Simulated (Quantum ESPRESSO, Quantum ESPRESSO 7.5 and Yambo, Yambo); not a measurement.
# Excitons of ZrS2 (1T monolayer) on ever denser meshes

Aim: follow the lowest exciton of ZrS2 (1T monolayer) as the mesh is refined.

Program: Quantum ESPRESSO 7.5 and Yambo 5.3.0. Level of theory: PBE and many-body steps on it, plane waves. Results are calculated unless marked as measured.

### Step 1. The structure

The cell holds 3 atoms: 1 Zr and 2 S. Its edges and angles: a = 3.689 Å, b = 3.689 Å, c = 16.000 Å, α = 90.0°, β = 90.0°, γ = 120.0°. Vacuum lies along c.

The structure was relaxed with PBE. The runs that relaxed it are not among those shown.

### Step 2. Empty states on the mesh, 6×6×1 mesh, 100 bands

This step: Quantum ESPRESSO 7.5; DFT, PBE, plane waves, norm-conserving pseudopotentials.

The sums over transitions need many empty states on a uniform mesh; this step solves for them.

The input, pw.in:

```
&control
  calculation = 'nscf'
  prefix = 'x'
  outdir = 'o'
  pseudo_dir = 'pseudo'
/
&system
  ibrav = 0
  nat = 3
  ntyp = 2
  ecutwfc = 58.0
  nbnd = 100
  force_symmorphic = .true.
/
&electrons
  conv_thr = 1e-9
  electron_maxstep = 80
  diago_full_acc = .true.
  diago_thr_init = 5e-6
/
ATOMIC_SPECIES
  Zr 91.224 Zr.upf
  S 32.06 S.upf
CELL_PARAMETERS angstrom
  3.6890878886 -0.0000000002 0.0000000000
  -1.8445439442 3.1948438284 0.0000000000
  0.0000000000 0.0000000000 16.0000000000
ATOMIC_POSITIONS crystal
  Zr 0.0000000000 0.0000000000 0.5000000000
  S 0.3333333333 0.6666666667 0.5903858187
  S 0.6666666667 0.3333333333 0.4096141813
K_POINTS automatic
  6 6 1 0 0 0
```

On the command line:

```bash
$ OMP_NUM_THREADS=1 mpirun -n 8 pw.x -nk 4 -in pw.in > pw.out
```

What it wrote:

```text
Program PWSCF v.7.5 starts

     This program is part of the open-source Quantum ESPRESSO suite
     for quantum simulation of materials; please cite
         "P. Giannozzi et al., J. Phys.:Condens. Matter 21 395502 (2009);
         "P. Giannozzi et al., J. Phys.:Condens. Matter 29 465901 (2017);
         "P. Giannozzi et al., J. Chem. Phys. 152 154105 (2020);
     in publications or presentations arising from this work. More details at

     Atomic positions and unit cell read from directory:
     o/x.save/

     Message from routine setup:
[...]
k = 0.0000 0.3849 0.0000 (  9500 PWs)   bands (ev):

[...]
28.6626  28.9626  29.3586  29.4932  29.9395  30.1457  30.4806  30.6140
    30.9128  30.9634  31.2667  31.3435  31.7911  31.8580  32.3495  32.4624
    32.6390  33.0330  33.2978  33.8493

          k =-0.0000-0.5774 0.0000 (  9430 PWs)   bands (ev):

     [... further k-points ...]

     highest occupied, lowest unoccupied level (ev):    -1.6161   -0.4081

     XML data file, pseudopotentials, collected wavefunctions

=------------------------------------------------------------------------------=
   JOB DONE.
=------------------------------------------------------------------------------=
```

Wall time 18 s (8 MPI ranks of Intel Xeon Platinum 8259CL at 2.50GHz (Skylake/Cascade Lake), shared host); peak memory 0.8 GiB.

This step gave:

```
gap                                                           : 1.208 eV
k of the valence top                                          : 0, 0, 0
k of the conduction bottom                                    : 0, -0.5, 0
least direct gap                                              : 1.689 eV
k points computed                                             : 7
lowest point of the top converged band, above the valence top : 34.36 eV
```

On this mesh the gap is 1.208 eV.

The density comes from a self-consistent run that is not shown.

### Step 3. Conversion and set-up

This step: Yambo 5.3.0; conversion and set-up on PBE, plane waves, norm-conserving pseudopotentials.

The states are converted to the many-body program's format and the q mesh is built.

On the command line:

```bash
$ (cd o/x.save; p2y > p2y.log; mv SAVE ../..); yambo > setup.log
```

What it wrote:

```text
 Yambo, version 5.3.0

 [02] CORE Variables Setup
 =========================

  [02.01] Unit cells
  ==================

  Cell kind             :  HCP
  Atoms in the cell     :  Zr  S
  number of Zr atoms    :  1
  number of S  atoms    :  2

  List of atomic masses
  Mass of Zr    :  91.22400
  Mass of S     :  32.06000

  List of atomic coordinates    : [cc]
  Zr1       :   0.00000   0.00000  15.11781  order 1
  S1       : -0.22259E-09   4.0249       17.851      order 2
  S2       :   3.48568   2.01246  12.38494  order 3

[...]
BZ  Q-points                                      :   36

 K/Q-points units:
 rlu = crystal or reduced units; cc = cartesian coordinates; iku = interal k-units

 Q [1]          [rlu]:  0.000000  0.000000  0.000000
 Q [2]          [rlu]:  0.95280E-17  0.16667       0.0000
 Q [3]          [rlu]:  0.19056E-16  0.33333       0.0000
 Q [4]          [rlu]: -0.28584E-16 -0.50000       0.0000
 Q [5]          [rlu]:  0.166667  0.166667  0.000000
 Q [6]          [rlu]:  0.166667  0.333333  0.000000
 Q [7]          [rlu]:  0.333333  0.333333  0.000000

  [03.01] X indexes
  =================

   [03.01.01] Sigma indexes
   ========================

 [06] Game Over & Game summary
```

### Step 4. Screening and self-energy, 6×6×1 mesh, 100 bands, screening to 108.8 eV

G0W0 replaces the xc potential by the self-energy, built once from these orbitals. Only a window of levels is corrected, while the sums run over the empty bands that the input names.

This step: G0W0 on PBE, plane waves, norm-conserving pseudopotentials.

The input, gw1.in:

```
HF_and_locXC
gw0
dyson
ppa
em1d
rim_cut
rim_w
RandQpts= 3000000
RandGvec= 100 RL
CUTGeo= "slab z"
RandGvecW= 9 RL
EXXRLvcs= 58 Ry
VXCRLvcs= 232 Ry
Chimod= "HARTREE"
% BndsRnXp
 1 | 100 |
%
NGsBlkXp= 8 Ry
% LongDrXp
 1 | 1 | 0 |
%
% GbndRnge
 1 | 100 |
%
DysSolver= "n"
ExtendOut
PPAPntXp= 27.21138 eV
% QPkrange
 1 | 1 | 11 | 14 |
 4 | 4 | 11 | 14 |
%
```

On the command line:

```bash
$ OMP_NUM_THREADS=2 mpirun -n 4 yambo -F gw1.in -J gw1 -C gw1 > gw1.log
```

What it wrote:

```text
 Yambo, version 5.3.0

 [02] CORE Variables Setup
 =========================

  [... cell, symmetries and grids as in the set-up ...]

  [02.05] Energies & Occupations
  ==============================

  [X] === General ===
  [X] Electronic Temperature                        :  0.000000  0.000000 [eV K]
  [X] Bosonic    Temperature                        :  0.000000  0.000000 [eV K]
  [X] Finite Temperature mode                       : no
  [X] El. density                                   :  0.12727E+24 [cm-3]
[...]
QP @ state[ 1 ] b range                          :  11  14
  QP @ state[ 2 ] K range                          :   4   4
  QP @ state[ 2 ] b range                          :  11  14
  GF energies kind                                 : Perdew, Burke & Ernzerhof(X)+Perdew, Burke & Ernzerhof(C)
  GF WF`s kind                                     : Perdew, Burke & Ernzerhof(X)+Perdew, Burke & Ernzerhof(C)
  Xs energies kind                                 : Perdew, Burke & Ernzerhof(X)+Perdew, Burke & Ernzerhof(C)
  Xs WF`s kind                                     : Perdew, Burke & Ernzerhof(X)+Perdew, Burke & Ernzerhof(C)

 [14] Game Over & Game summary
```

Numbers from this step:

```yaml
g0w0_gap_on_the_points_computed: 2.707 eV
starting_gap_on_the_mesh: 1.208 eV
k_of_the_valence_top: 0, 0, 0
k_of_the_conduction_bottom: 0, -0.5, 0
least_direct_g0w0_gap_on_the_computed_points: 3.399 eV
```

The gap on the mesh goes from 1.21 eV to 2.71 eV, a correction of +1.50 eV.

The gap opens by 1.499 eV; the next steps shift the empty bands rigidly by 1.710 eV, the correction at the start's least direct gap.

### Step 5. Empty states on the mesh, 6×6×1 mesh, 34 bands

This step: Quantum ESPRESSO 7.5; DFT, PBE, plane waves, norm-conserving pseudopotentials.

pw.in, as its differences from that of step 2:

```diff
@@ -11,3 +11,3 @@
   ecutwfc = 58.0
-  nbnd = 100
+  nbnd = 34
   force_symmorphic = .true.
```

On the command line:

```bash
$ OMP_NUM_THREADS=1 mpirun -n 8 pw.x -nk 4 -in pw.in > pw.out
```

What it wrote:

```text
[banner, memory and clock lines left out]
Program PWSCF v.7.5 starts

     Atomic positions and unit cell read from directory:
     o/x.save/

     Message from routine setup:
     using ibrav=0 with symmetry is DISCOURAGED, use correct ibrav instead

     bravais-lattice index     =            0
     lattice parameter (alat)  =       6.9714  a.u.
     unit-cell volume          =    1272.5804 (a.u.)^3
     number of atoms/cell      =            3
     number of atomic types    =            2
     number of electrons       =        24.00
[...]
12.9279  14.5383

          k = 0.0000 0.1925 0.0000 (  9531 PWs)   bands (ev):

[...]
13.5476  14.2048

          k = 0.0000 0.3849 0.0000 (  9500 PWs)   bands (ev):

[...]
3.7000   5.2650   6.0069   6.2786   6.7540   7.3506   8.4030   9.1003
     9.4176   9.7088   9.7688   9.9746  10.9227  11.4219  11.6665  11.7905
    11.8102  13.0328

          k =-0.0000-0.5774 0.0000 (  9430 PWs)   bands (ev):

     [... further k-points ...]

     highest occupied, lowest unoccupied level (ev):    -1.6161   -0.4081

     XML data file, pseudopotentials, collected wavefunctions
```

It took 7 s on 8 MPI ranks; peak memory 0.59 GiB; 54 s of CPU time.

Numbers from this step:

* gap: 1.208 eV
* k of the valence top: 0, 0, 0
* k of the conduction bottom: 0, -0.5, 0
* least direct gap: 1.689 eV
* k points computed: 7
* lowest point of the top converged band, above the valence top: 13.30 eV

On this mesh the gap is 1.208 eV.

### Step 6. Conversion and set-up

This step: Yambo 5.3.0; conversion and set-up on PBE, plane waves, norm-conserving pseudopotentials.

On the command line:

```bash
$ (cd o/x.save; p2y > p2y.log; mv SAVE ../..); yambo > setup.log
```

What it wrote:

```text
 Yambo, version 5.3.0

 [02] CORE Variables Setup
 =========================

  [02.01] Unit cells
  ==================

  Cell kind             :  HCP
  Atoms in the cell     :  Zr  S
  number of Zr atoms    :  1
  number of S  atoms    :  2

  List of atomic masses
  Mass of Zr    :  91.22400
  Mass of S     :  32.06000

  List of atomic coordinates    : [cc]
  Zr1       :   0.00000   0.00000  15.11781  order 1
  S1       : -0.22259E-09   4.0249       17.851      order 2
  S2       :   3.48568   2.01246  12.38494  order 3

[...]
BZ  Q-points                                      :   36

 K/Q-points units:
 rlu = crystal or reduced units; cc = cartesian coordinates; iku = interal k-units

 Q [1]          [rlu]:  0.000000  0.000000  0.000000
 Q [2]          [rlu]:  0.95280E-17  0.16667       0.0000
 Q [3]          [rlu]:  0.19056E-16  0.33333       0.0000
 Q [4]          [rlu]: -0.28584E-16 -0.50000       0.0000
 Q [5]          [rlu]:  0.166667  0.166667  0.000000
 Q [6]          [rlu]:  0.166667  0.333333  0.000000
 Q [7]          [rlu]:  0.333333  0.333333  0.000000

  [03.01] X indexes
  =================

   [03.01.01] Sigma indexes
   ========================

 [06] Game Over & Game summary
```

(Part 1 of 5 ends here.)

[Paths, hosts, dates, memory and timing lines, banners, echoed tables and standing remarks are left out of the program output.]

[Logs are printed without paths, hosts, clocks, repeated set-up lines and the standing remarks that a program may print on its own settings, such as how far it seeks lower states.]

[Runs of the session that timed out or met a known fault of the program may be left out.]

[Hosts, paths, dates, database ids (printed as entryN), source tags and the programs' standing remarks are cut or masked in the printed files.]
